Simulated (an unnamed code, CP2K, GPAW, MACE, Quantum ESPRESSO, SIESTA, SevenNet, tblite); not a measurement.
# Which run comes nearest? Random packing of Ge3N4 (70 atoms)

Density of this cell: 4.62 g/cm³. The cell holds 70 atoms: 30 Ge and 40 N. Its edges and angles: a = 9.946 Å, b = 9.946 Å, c = 9.946 Å, α = 90.0°, β = 90.0°, γ = 90.0°. 70 atoms (30 Ge, 40 N) packed at random in a cube at 4.62 g/cm³ and pushed apart as soft spheres, cations and anions kept from their own kind; a start for melting by ab initio MD, not an equilibrated structure. Then every atom was moved at random, 0.02 Å r.m.s. a Cartesian component.

Geometry: as built.

The reference, a calculation:

| Quantity | Value |
| --- | --- |
| method | Kohn-Sham DFT, PBE, SSSP efficiency 1.3.0 pseudopotentials, plane waves (Quantum ESPRESSO 7.5); sssp-pbe-1.3.0-efficiency, cutoffs 60/480 Ry, Γ point |
| r.m.s. force component | 1.145 eV/Å |
| longest force | 3.745 eV/Å |
| pressure | -5.791 GPa |
| time | 5.5 min on 4 MPI ranks of Intel Xeon Platinum 8375C at 2.90GHz (Ice Lake), shared host |
| CPU time | 22 min |

Runs, in no order:
A. GPAW PBE, LCAO szp(dzp), h 0.18 Å: Kohn-Sham DFT, PBE, PAW, atomic orbitals (szp(dzp))
B. SIESTA PBE, DZP, shift 0.02 Ry, mesh 500 Ry: Kohn-Sham DFT, PBE, PseudoDojo 0.4.1 norm-conserving pseudopotentials (converted to PSML), numerical atomic orbitals (DZP), diagonalisation
C. tblite GFN1-xTB: GFN1-xTB tight binding, diagonalisation
D. CP2K PBE, DZVP-MOLOPT-SR, 600/50 Ry, diagonalisation: Kohn-Sham DFT, PBE, GTH-PBE pseudopotentials, Gaussian and plane waves, DZVP-MOLOPT-SR-GTH, diagonalisation

Q: Order them from the smallest to the largest r.m.s. force difference.

D, B, A, C.

```csv
run,"Δ force, r.m.s. (meV/Å)",share of r.m.s. force (%)
"D. CP2K PBE, DZVP-MOLOPT-SR, 600/50 Ry, diagonalisation",80.9,7.07
"B. SIESTA PBE, DZP, shift 0.02 Ry, mesh 500 Ry",266,23.3
"A. GPAW PBE, LCAO szp(dzp), h 0.18 Å",444,38.8
C. tblite GFN1-xTB,735,64.2
```

Periodic xTB results under one method name differ between programs and library versions. The electronic-structure runs sample only Γ, in a cell whose shortest periodic width is 10 Å, which is coarse for a cell with partly filled levels.

[Logs are printed without paths, hosts, clocks, repeated set-up lines and the standing remarks that a program may print on its own settings, such as how far it seeks lower states.]

[Hosts, paths, dates, database ids (printed as entryN), source tags and the programs' standing remarks are cut or masked in the printed files.]
